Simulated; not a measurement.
# Os-Ru stack of (111) layers: electron–phonon coupling and resistivity, part 2 of 4

How good a conductor is Os-Ru stack of (111) layers when only phonons scatter, and how much computing does the answer need?

DFT PBEsol, scalar-relativistic, plane waves, PAW.

So far: Set-up; Rough relaxation.

### 3. Relaxation

The structure is brought to rest under this functional.

Input file input.yaml:

```yaml
crystal:
  lattice:
    - [2.6520928154, 0.0, 0.0]
    - [-1.3260464077, 2.2967797513, 0.0]
    - [0.0, 0.0, 28.1645393932]
  atoms:
    - { symbol: Os, position: [0.0, 0.0, 0.1981618157] }
    - { symbol: Ru, position: [0.3333333333, 0.6666666667, 0.2698831189] }
  periodic: [true, true, false]
kpoints:
  mp_grid: { grid: [12, 12, 1] }
hamiltonian:
  xc: pbesol
scf:
  occupations: { method: gaussian, width: 0.1 }
output:
  forces: true
  stress: true
  eigenvalues: true
  write_density: true
  write_potential: true
  elf: true
  volumetric_format: npy
relax:
  adjacent_minimum: "off"
  f_tol: 0.005
  max_steps: 80
  cell: { stress_2d_tol: 0.02 }
```

On the command line:

```console
dft run input.yaml --threads 4 --pin off --max-ram 16384MiB --backend cpu --events-out ev --progress --plain --runs-dir out
```

Numbers of over 12 decimals in the logs are rounded to 6 here.

What it wrote:

```text
[the first part of the log is left out]
  E_xc         = -452.671590
  E_vxc        = -519.707556  (∫ρ·V_xc dr)
  E_paw        = -12279.916465  (= ΣΔE_a)
  E_vpaw       = -435.262107  (= ΣTr[D̂ρ^β])
  E_aug_tail   = -0.000277  (compensation charges beyond the density's cutoff)
  E_ewald      = 40071.130516
  E_core_change = 0.501229  (= ΣΔE_core)
  E_smearing   = -0.015377  (= −TS)
  E_closure    = 0.000000  (closes the sum)
  Σ components = -17065.222479   (vs F -17065.222479, Δ=0.00e0)
--- Forces (eV/Å), atoms counted from 1 ---
  atom   1  Os     0.00000000    -0.00000000    -0.00030536
  atom   2  Ru    -0.00000000     0.00000000     0.00030586
  max |Σ_I F_I| component: 4.91e-7 eV/Å
--- 2D stress c σ (N/m, compression-positive) ---
       -0.002037       0.000000      -0.000000
        0.000000      -0.002037      -0.000000
       -0.000000      -0.000000      -0.000000
  P = ½ c Tr σ = -0.0020 N/m
--- Band table (eV; the first three rows and the last of 19) ---
[...]
--- Relaxed structure (4 steps of the walk, 4 accepted, 1 SCFs on fresh bases) ---
[...]
cell:  # Å, volume = 171.2173 Å³
    - [2.649459, 0.0, 0]
    - [-1.324729, 2.294498, 0]
    - [0, 0, 28.1645393932]
  atoms:
    - { symbol: Os, position: [0, -3.702403393999493e-17, 0.198125] }
    - { symbol: Ru, position: [0.333333, 0.666667, 0.269920] }
```

Elapsed: 14 s, on 4 threads of Arm Neoverse V1, shared host; peak memory 0.48 GiB.

Little changed from the start: no atom moved by 0.005 Å and no cell edge by 0.1 %.

Electrostatic potential energy in the ca plane at fractional y = 0.667, with atoms of Ru within 0.2 Å of it. With pseudopotentials it is smooth inside the atoms' cores, unlike the true potential.

Ten even steps from '0' (-64 eV) to '9' (0 eV), each cell a mean:
```
99999999999997544788888999999999999999999999
99999999999997544788888999999999999999999999
99999999999998656787546899999999999999999999
99999999999999878874002789999999999999999999
99999999999999988871000589999999999999999999
99999999999999988871000589999999999999999999
99999999999999878873001689999999999999999999
99999999999998756887446899999999999999999999
```
Columns run along c (16.0 Å, from fractional 0.00 to 0.57 of the cell; values clipped at the 3rd and 97th percentile), rows up along a (2.6 Å). Atoms in or near the plane, at fractional coordinates: Ru at (0.27, 0.33).

Valence density in the ca plane at fractional y = 0.667, with atoms of Ru within 0.2 Å of it. It is the smooth field of the valence electrons, not physical close to the nuclei.

Values in units of 1e0 e/Å³, 5 rows by 16 columns, each cell a mean:
```
0.0 0.0 0.0 0.0 0.2 1.7 0.7 0.5 0.2 0.0 0.0 0.0 0.0 0.0 0.0 0.0
0.0 0.0 0.0 0.0 0.2 1.0 0.6 1.3 0.5 0.0 0.0 0.0 0.0 0.0 0.0 0.0
0.0 0.0 0.0 0.0 0.1 0.5 0.7 6.2 2.2 0.0 0.0 0.0 0.0 0.0 0.0 0.0
0.0 0.0 0.0 0.0 0.1 0.4 0.7 7.5 2.7 0.0 0.0 0.0 0.0 0.0 0.0 0.0
0.0 0.0 0.0 0.0 0.2 0.8 0.6 2.5 0.8 0.0 0.0 0.0 0.0 0.0 0.0 0.0
```
Columns run along c (16.0 Å, from fractional 0.00 to 0.57 of the cell), rows up along a (2.6 Å). Atoms in or near the plane, at fractional coordinates: Ru at (0.27, 0.33).

ELF in the ca plane at fractional y = 0.667, with atoms of Ru within 0.2 Å of it. It is the smooth field of the valence electrons, not physical close to the nuclei.

Ten even steps from '0' (0.00) to '9' (0.67), each cell a mean:
```
00000000012334576444344443210000000000000000
00000000012333576444344443210000000000000000
00000000012344454444565322100000000000000000
00000000012455544446998421100000000000000000
00000000012466655448869621000000000000000000
00000000012466654448869621000000000000000000
00000000012455544447998421100000000000000000
00000000012344454444565322100000000000000000
```
Columns run along c (16.0 Å, from fractional 0.00 to 0.57 of the cell), rows up along a (2.6 Å). Atoms in or near the plane, at fractional coordinates: Ru at (0.27, 0.33).

### 4. Tight relaxation

Residual forces and stress shift phonon frequencies, so the cell is relaxed again, with tight thresholds and the mesh and smearing of this input.

input.yaml, the sections that differ from step 3:

```yaml
crystal:
  lattice:
    - [2.6494585822, 0.0, 0.0]
    - [-1.3247292911, 2.2944984384, 0.0]
    - [0.0, 0.0, 28.1645393932]
  atoms:
    - { symbol: Os, position: [0.0, 0.0, 0.1981252368] }
    - { symbol: Ru, position: [0.3333333333, 0.6666666667, 0.2699196978] }
  periodic: [true, true, false]
scf:
  occupations: { method: methfessel_paxton, width: 0.2 }
relax:
  adjacent_minimum: "off"
  f_tol: 0.001
  max_steps: 60
  cell: { stress_2d_tol: 0.002 }
# kpoints, hamiltonian, output: as in step 3
```

What it wrote:

```text
[the first part of the log is left out]
  E_xc         = -452.678777
  E_vxc        = -519.717244  (∫ρ·V_xc dr)
  E_paw        = -12279.915446  (= ΣΔE_a)
  E_vpaw       = -435.260266  (= ΣTr[D̂ρ^β])
  E_aug_tail   = -0.000275  (compensation charges beyond the density's cutoff)
  E_ewald      = 40159.747402
  E_core_change = 0.501229  (= ΣΔE_core)
  E_smearing   = -0.004896  (= −TS)
  E_closure    = 0.000000  (closes the sum)
  Σ components = -17065.215527   (vs F -17065.215527, Δ=0.00e0)
--- Forces (eV/Å), atoms counted from 1 ---
  atom   1  Os     0.00000000    -0.00000000    -0.00001204
  atom   2  Ru     0.00000000     0.00000000     0.00001205
  max |Σ_I F_I| component: 1.48e-8 eV/Å
--- 2D stress c σ (N/m, compression-positive) ---
        0.000568       0.000000       0.000000
        0.000000       0.000568       0.000000
        0.000000       0.000000       0.000000
  P = ½ c Tr σ = 0.0006 N/m
--- Band table (eV; the first three rows and the last of 19) ---
[...]
--- Relaxed structure (5 steps of the walk, 4 accepted, 1 SCFs on fresh bases) ---
[...]
cell:  # Å, volume = 170.7278 Å³
    - [2.645669, 0.0, 0]
    - [-1.322835, 2.291217, 0]
    - [0, 0, 28.1645393932]
  atoms:
    - { symbol: Os, position: [-2.22940301223447e-19, -3.700743415524894e-17, 0.197962] }
    - { symbol: Ru, position: [0.333333, 0.666667, 0.270083] }
```

The job ended after 17 s (4 threads; peak memory 0.47 GiB).

Relaxation path:

```
step  energy less that of the first step (eV)  largest force component (eV/Å)  volume (Å³)
   1                                   0.0000                          0.0446       171.22
   2                                  -0.0003                          0.0210       170.91
   3                                  -0.0003                          0.0101       170.78
   4                                  -0.0003                          0.0067       170.63
   5                                  -0.0003                          0.0000       170.73
   6                                  -0.0003                          0.0000       170.73
```

The log counts 1 steps on a newly chosen plane-wave basis, not all of them marked here; energy and pressure can jump at such steps. Relaxation step 4 was tried and not accepted.

```
cell as run  before  after  change
      a (Å)   2.649  2.646  -0.1 %
      b (Å)   2.649  2.646  -0.1 %
```

Final coordinates:

```xyz
2
Lattice="2.6457 0.0000 0.0000 -1.3228 2.2912 0.0000 0.0000 0.0000 28.1645" Properties=species:S:1:pos:R:3
Os    0.0000    0.0000    5.5755
Ru    0.0000    1.5275    7.6068
```

Electrostatic potential energy in the ca plane at fractional y = 0.667, with atoms of Ru within 0.2 Å of it. With pseudopotentials it is smooth inside the atoms' cores, unlike the true potential.

Values in eV, 5 rows by 16 columns, each cell a mean:
```
  0   0   0   0  -6 -33 -15  -9  -5  -1   0   0   0   0   0   0
  0   0   0   0  -4 -24 -13 -26 -11  -1   0   0   0   0   0   0
  0   0   0   0  -2  -9 -12 -61 -33  -2   0   0   0   0   0   0
  0   0   0   0  -2  -7 -13 -64 -37  -2   0   0   0   0   0   0
  0   0   0   0  -4 -19 -12 -39 -18  -1   0   0   0   0   0   0
```
Columns run along c (16.0 Å, from fractional 0.00 to 0.57 of the cell; values clipped at the 3rd and 97th percentile), rows up along a (2.6 Å). Atoms in or near the plane, at fractional coordinates: Ru at (0.27, 0.33).

Valence density in the ca plane at fractional y = 0.667, with atoms of Ru within 0.2 Å of it. It is the smooth field of the valence electrons, not physical close to the nuclei.

Ten steps, logarithmic in the rise over the least value, from '0' (0.00 × 1e0 e/Å³) to '9' (9.47 × 1e0 e/Å³), each cell a mean:
```
00000000000124566433343210000000000000000000
00000000000123566433343210000000000000000000
00000000000123455434565310000000000000000000
00000000000113344346887420000000000000000000
00000000000112333358999621000000000000000000
00000000000112333358999621000000000000000000
00000000000113344346897520000000000000000000
00000000000123455434665310000000000000000000
```
Columns run along c (16.0 Å, from fractional 0.00 to 0.57 of the cell), rows up along a (2.6 Å). Atoms in or near the plane, at fractional coordinates: Ru at (0.27, 0.33).

ELF in the ca plane at fractional y = 0.667, with atoms of Ru within 0.2 Å of it. It is the smooth field of the valence electrons, not physical close to the nuclei.

Values, 5 rows by 16 columns, each cell a mean:
```
0.00 0.00 0.01 0.10 0.24 0.44 0.31 0.27 0.31 0.18 0.03 0.00 0.00 0.00 0.00 0.00
0.00 0.00 0.01 0.10 0.26 0.35 0.30 0.36 0.27 0.13 0.02 0.00 0.00 0.00 0.00 0.00
0.00 0.00 0.01 0.12 0.36 0.35 0.32 0.57 0.41 0.07 0.02 0.00 0.00 0.00 0.00 0.00
0.00 0.00 0.01 0.12 0.38 0.37 0.33 0.53 0.44 0.07 0.02 0.00 0.00 0.00 0.00 0.00
0.00 0.00 0.01 0.11 0.29 0.33 0.31 0.46 0.30 0.11 0.02 0.00 0.00 0.00 0.00 0.00
```
Columns run along c (16.0 Å, from fractional 0.00 to 0.57 of the cell), rows up along a (2.6 Å). Atoms in or near the plane, at fractional coordinates: Ru at (0.27, 0.33).

### 5. Phonons: q 2×2×1, k 8×8×1

Couplings are defined for a stable lattice alone, so phonons come first.

Input file input.yaml:

```yaml
crystal:
  lattice:
    - [2.6456690708, 0.0, 0.0]
    - [-1.3228345354, 2.2912166253, 0.0]
    - [0.0, 0.0, 28.1645393932]
  atoms:
    - { symbol: Os, position: [0.0, 0.0, 0.1979616443] }
    - { symbol: Ru, position: [0.3333333333, 0.6666666667, 0.2700832903] }
  periodic: [true, true, false]
kpoints:
  mp_grid: { grid: [8, 8, 1] }
hamiltonian:
  xc: pbesol
scf:
  occupations: { method: methfessel_paxton, width: 0.2 }
output:
  eigenvalues: true
phonons:
  method: dfpt
  qmesh: [2, 2, 1]
  temperatures: { t_max: 1000, t_step: 50 }
  qpath:
    path:
      - [0.0, 0.0, 0.0]
      - [0.5, 0.0, 0.0]
      - [0.33333333, 0.33333333, 0.0]
      - [0.0, 0.0, 0.0]
    npoints: 10
```

What it wrote:

```text
[...]
Crystal: 2 atoms, lattice volume = 170.728 Å³
Basis set: ecut = 420 eV, 3425 PW (Γ), exchange–correlation on 36×36×384 points (8 copies of the dense FFT grid, shifted against one another)
Bands: 20, of which v1, the nominal top of the filled ones, is band 16 counted from 1 (15 counted from 0)
Symmetry: 6 space group operations
k-points: 10 of 64 (time reversal used)
[...]
SCF iter   1: F=—  HF=-17065.365692 eV  |F-HF|=—  |Δ(HF+E_count)|=         —  Δρ=1.10e-2  dr2=2.44e0  ethr=1.77e-3  ⟨swp⟩=11.9  Hψ=1610  notcnv=0
[...]
SCF iter  11: F=-17065.285836 eV  HF=-17065.285836 eV  |F-HF|=1.49e-9  |Δ(HF+E_count)|=   8.76e-9  S|Δr|=    0.00e0  Δρ=7.06e-8  dr2=6.11e-12  ethr=1.00e-12  ⟨swp⟩=18.6  Hψ=1940  notcnv=0
SCF 1 converged in 11 iterations: F = -17065.285836 eV  dr2 = 6.11e-12
[...]
phonons: the bands overlap, so this run is a metal and interpolates without the dipole-dipole term. If the crystal is really an insulator or semiconductor, its LO-TO splitting is missing
NSCF: frozen V_eff on 10 k-points
[...]
DFPT response loops at q = (0, 0, 0) (fractional): preconditioner auto → none (partly filled bands, converged f_vac=0.771); β = 0.50; Broyden in place of MSR1
[...]
SCF converged after 11 iterations
Stability not checked: this state was not tested for a lower state beside it, because cold or Methfessel-Paxton smearing, or corrected tetrahedra, fill the levels in a way that the test cannot read (fill_not_monotonic; see scf.lower_state_search)
Free energy (F): -17065.285836 eV
[...]
Internal energy: -17065.282757 eV  (E = F + TS)
E sigma→0 (E₀):  -17065.285066 eV
Entropy (-TS):   -0.003079 eV (-1.540 meV/atom)
Fermi energy:    -5.033818 eV
[...]
--- Band table (eV; the first three rows and the last of 10) ---
  k-point 0: bands = [... 12 lower, -8.0675, -7.7523, -7.7523, -6.8094, -5.2952, -5.2952, -4.4884, -3.5124]
  k-point 1: bands = [... 12 lower, -7.8641, -7.6169, -7.3495, -6.8999, -5.9165, -5.4256, -4.8001, -3.4665]
  k-point 2: bands = [... 12 lower, -7.9034, -7.2738, -7.1030, -6.0210, -6.0095, -4.9342, -3.7251, -3.4424]
  k-point 9: bands = [... 12 lower, -7.9929, -7.4732, -7.0881, -5.0540, -4.2447, -3.8915, 1.7076, 2.4569]
--- Phonons (Γ-DFPT): 4 representative perturbations + reference (Σ response iterations 21) ---
  ASR residual: 2.806e-5 → 0.000e0 eV/Å²; symmetrization residual: 2.611e-5 eV/Å²
  ASR residual per site (eV/Å²): 2.81e-5 2.50e-5
  Γ frequencies (cm⁻¹): 0.00 0.00 0.00 138.11 138.11 274.43
--- Phonons (arbitrary-q DFPT): 2 irreducible q on the 2×2×1 mesh ---
  q = [0.0000, 0.0000, 0.0000] (star 1, of the zone-centre solve; hermiticity 2.86e-6, symmetrization 2.47e-13): -0.00 -0.00 0.00 138.11 138.11 274.43
  q = [0.0000, -0.5000, 0.0000] (star 3, 6 solved perturbations on 21 of 64 k-point pairs; hermiticity 4.91e-6, symmetrization 1.55e-9): 87.20 98.93 139.94 151.56 178.71 216.63
  sum rule: each row above includes the acoustic sum rule's correction from the zone centre's row sums; it moved no ω² by more than (0.26 cm⁻¹)²
  mesh force constants: q→R imaginary residual 9.38e-18; ASR residual 2.806e-5 → 0.000e0 eV/Å²; symmetrization residual 1.066e-14 eV/Å²
  interpolated dispersion: 31 rows × 6 modes
  density of states and harmonic sums: on the 28×28×1 q-mesh, interpolated from the force constants of a 2×2×1 supercell (no non-analytic term)
  largest difference from the sums on the solved wave vectors: F 1.79e-1 eV, S 2.43e-4 and C_V 6.43e-5 eV/K
  zero-point energy: 0.050933 eV/cell   skipped modes (ω ≤ 0): 3   left out of the sums: 6.38e-4 of the cell's modes: C_V's classical limit lies that fraction below 3 k_B per atom; for a crystal, a wire or a layer, F and S can be off by more, and a phonons.interpolated_qmesh denser along its periods is the remedy for the sampling
```

Elapsed: 30 s, on 4 threads; peak memory 0.72 GiB; 1.8 min of CPU time.

In the SCF lines HF is the Harris–Foulkes energy and dr2 the Hartree energy of the density residual, in eV; the loop may stop once dr2 is under the threshold and the program's other checks hold. Hψ counts applications of the Hamiltonian.

This step gave:

```yaml
zero_point_energy: 0.05093 eV/cell
share_of_imaginary_modes_in_the_plain_interpolation_between_solved_wavevectors: 0
highest_frequency_solved_or_plainly_interpolated: 274.4 cm⁻¹
```

Solved on the 2×2×1 mesh alone; all other wavevectors are interpolated. Phonon branches along the path, in cm⁻¹:

```
  point  branch 1  branch 2  branch 3  branch 4  branch 5  branch 6
      Γ         0         0         0       138       138       274
halfway        62        72        95       145       159       249
      M        87        99       140       152       179       217
halfway        92       100       138       158       177       215
      K        97       102       138       168       172       213
halfway        70        80       105       148       162       242
      Γ         0         0         0       138       138       274
```

The phonon branches as a text plot (rows in cm⁻¹):

```
    269 |*******                                           ******
    257 |       **                                    *****
    246 |         **                                **
    234 |           ****                          **
    223 |               ****                   ***
    212 |                   *******************
    200 |
    189 |
    177 |               *****************  *******
    166 |           ****            ***********   ****
    154 |       ****  **************           *****  *****
    143 |*************    *******************       *************
    131 |               **                   *****
    120 |             **                          **
    109 |           **                              **
     97 |         **    **************************
     86 |           ***************            **********
     74 |       ********                          ****   **
     63 |     ******                                  ***
     51 |       **                                       ****
     40 |   ****                                         ****
     29 | ****                                             *****
     17 | **                                                 ***
      6 |*                                                      *
         Γ                   M           K                      Γ
```

Lowest modes at the softest wavevector of the mesh. Modes at q = (0.500, 0.000, 0.000), with each element's share of the kinetic energy:

```
mode  frequency (cm⁻¹)  Os %  Ru %
   1              87.2    93     7
   2              98.9    94     6
   3             139.9    95     5
   4             151.6     7    93
   5             178.7     4    96
   6             216.6     7    93
```

Displacements in mode 1 (87.2 cm⁻¹), the largest set to 1, in the home cell:
```
Os1 -0.58  1.00  0.00
Ru2 -0.21  0.36  0.00
```

Displacements in mode 5 (178.7 cm⁻¹), the largest set to 1, in the home cell:
```
Os1 -0.08 -0.04 -0.16
Ru2  1.00  0.58 -0.20
```

Among the solved wavevectors the lowest mode, translations apart, is 87.2 cm⁻¹, so these are real on this k mesh.

(Continued in part 3 of 4.)

[Logs are printed without paths, hosts, clocks, repeated set-up lines and the standing remarks that a program may print on its own settings, such as how far it seeks lower states.]

[Hosts, paths, dates, database ids (printed as entryN), source tags and the programs' standing remarks are cut or masked in the printed files.]
